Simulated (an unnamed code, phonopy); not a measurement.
# TaSb (hypothetical): zero-point energy against volume, fitted and tested on a withheld row

System: TaSb (hypothetical), 1 Ta and 1 Sb in the cell, space group P-6m2. From the study “TaSb (hypothetical, P-6m2): phonons against volume”.

Method: DFT PBE, scalar-relativistic, plane waves, PAW (unnamed code). Settings shared by all rows: cutoff 420 eV.

The table, with one value held back:

```
volume (Å³/atom)  zero-point energy (meV/atom)
          20.635                        27.534
          20.954                        26.949
          21.274                        26.376
          21.593                        25.812
          21.912                        25.257
          22.337                             ?
```

**Question.** What zero-point energy should the row at volume = 22.337 Å³/atom hold? Fit a suitable law to the other rows.

**Law.** The zero-point energy is half the sum of ħω, so with a mean Grüneisen parameter its logarithm is a straight line in u = ln(V/21.593). In symbols, ln E_zp = c0 + c1 u, with zero-point energy in meV/atom.

**Fit.** Least squares on 5 rows: the means are -0.015128 for u and 3.27234 for ln E_zp; the sums about the means are Sxx = 0.00225415 and Sxy = -0.00323826. So c1 = Sxy/Sxx = -1.43658 and c0 = 3.27234 − c1 × (-0.015128) = 3.25061.

| volume (Å³/atom) | u | ln E_zp | computed | fit | computed − fit |
| --- | --- | --- | --- | --- | --- |
| 20.635 | -0.045381 | 3.3154 | 27.534 | 27.5445 | -0.0105 |
| 20.954 | -0.03004 | 3.2939 | 26.949 | 26.9441 | 0.0049 |
| 21.274 | -0.014884 | 3.2725 | 26.376 | 26.3638 | 0.0122 |
| 21.593 | 0 | 3.2508 | 25.812 | 25.8061 | 0.0059 |
| 21.912 | 0.014665 | 3.2291 | 25.257 | 25.2681 | -0.0111 |

The slope gives a mean γ = −c1 = 1.44, weighted by frequency.

**Prediction.** At volume = 22.337 Å³/atom, u = 0.033875, the fit gives ln E_zp = 3.2019, so the law predicts 24.5803 meV/atom. The computed value is 24.531 meV/atom, 0.0493 below the prediction (0.2 % of it). The row lies beyond the fitted rows, so this is an extrapolation.

So the prediction fails: the law follows the fitted rows but not this one.

Measured cost of this study's runs, whether or not they are used above (unnamed code, PBE, TaSb, 2 atoms, cutoff 420 eV), all on 4 threads of Intel Xeon Platinum 8559C (Emerald Rapids), shared host:

| run | k-mesh | q-mesh | runs | wall time |
| --- | --- | --- | --- | --- |
| SCF | 6×6×6 | – | 1 | 0.46 s |
| cell relaxation | 9×9×6 | – | 1 | 7.1 s |
| cell relaxation | 15×15×12 | – | 7 | 7.2 to 11 s each |
| DFPT phonons | 15×15×12 | 3×3×4 | 6 | 5 to 6.2 min each |

[Logs are printed without paths, hosts, clocks, repeated set-up lines and the standing remarks that a program may print on its own settings, such as how far it seeks lower states.]

[Hosts, paths, dates, database ids (printed as entryN), source tags and the programs' standing remarks are cut or masked in the printed files.]

[A step with changed settings may run another functional than the one named; its input shows which.]
